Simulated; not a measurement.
```
! title: How settings change the result for 2H-MoS2 hexagonal flake, bare edges (36 atoms)
! method: Kohn-Sham DFT, PBE, PAW (set soft_2), plane waves (and 1 further level or step)
! program: unnamed code
! settings of one run: cutoff 420 eV, 1×1×1 k-mesh, Fermi-Dirac occupations, smearing width 0.05 eV, threads 8, repeats 1×1×1
! cost: 5 runs, 42 s in all on 8 threads of AMD EPYC 9R45, shared host (the runs of this entry)
! notes: The program’s warnings: xc potential rough in thin density. Levels near the Fermi energy are neither full nor empty under the smearing, so no gap is quoted. The geometry was built by rule, was displaced at random and isn’t relaxed at this level: its force components are 0.77 eV/Å r.m.s. The main run has no spin polarisation, so moments on Mo can’t form in it, and no Hubbard term.
! free energy per atom: -2253.5441 eV/atom
! r.m.s. force component: 0.7698 eV/Å
! wall time of the 5 DFT runs: 42 s
CELL_PARAMETERS angstrom
19.48000 0.00000 0.00000
0.00000 19.12213 0.00000
0.00000 0.00000 13.13000
ATOMIC_POSITIONS crystal
Mo 0.25585 0.45223 0.49969
S 0.25626 0.54606 0.61850
S 0.25588 0.54788 0.38186
Mo 0.33805 0.30856 0.49898
S 0.41810 0.26207 0.62150
S 0.41895 0.26169 0.38169
Mo 0.41765 0.45338 0.49965
S 0.33758 0.40245 0.62047
S 0.33952 0.40438 0.38066
Mo 0.33752 0.59683 0.50060
S 0.41923 0.54912 0.61893
S 0.41988 0.54750 0.38382
Mo 0.41703 0.73691 0.49899
S 0.33738 0.68985 0.62036
S 0.33890 0.69088 0.38228
Mo 0.49862 0.30968 0.50147
S 0.58263 0.26117 0.61999
S 0.58024 0.26034 0.37941
Mo 0.58114 0.45231 0.50024
S 0.50036 0.40361 0.61840
S 0.49997 0.40567 0.38100
Mo 0.50074 0.59623 0.49855
S 0.57953 0.54862 0.61687
S 0.57969 0.54589 0.38138
Mo 0.58185 0.74052 0.49817
S 0.50122 0.69071 0.61972
S 0.49898 0.69027 0.37972
Mo 0.66270 0.30985 0.50317
Mo 0.74391 0.45267 0.49913
S 0.66203 0.40484 0.61545
S 0.66227 0.40395 0.38240
Mo 0.66179 0.59726 0.50080
S 0.74300 0.54650 0.61993
S 0.74247 0.54618 0.38086
S 0.66153 0.68862 0.61950
S 0.66220 0.69105 0.37839
```

[Logs are printed without paths, hosts, clocks, repeated set-up lines and the standing remarks that a program may print on its own settings, such as how far it seeks lower states.]

[Hosts, paths, dates, database ids (printed as entryN), source tags and the programs' standing remarks are cut or masked in the printed files.]
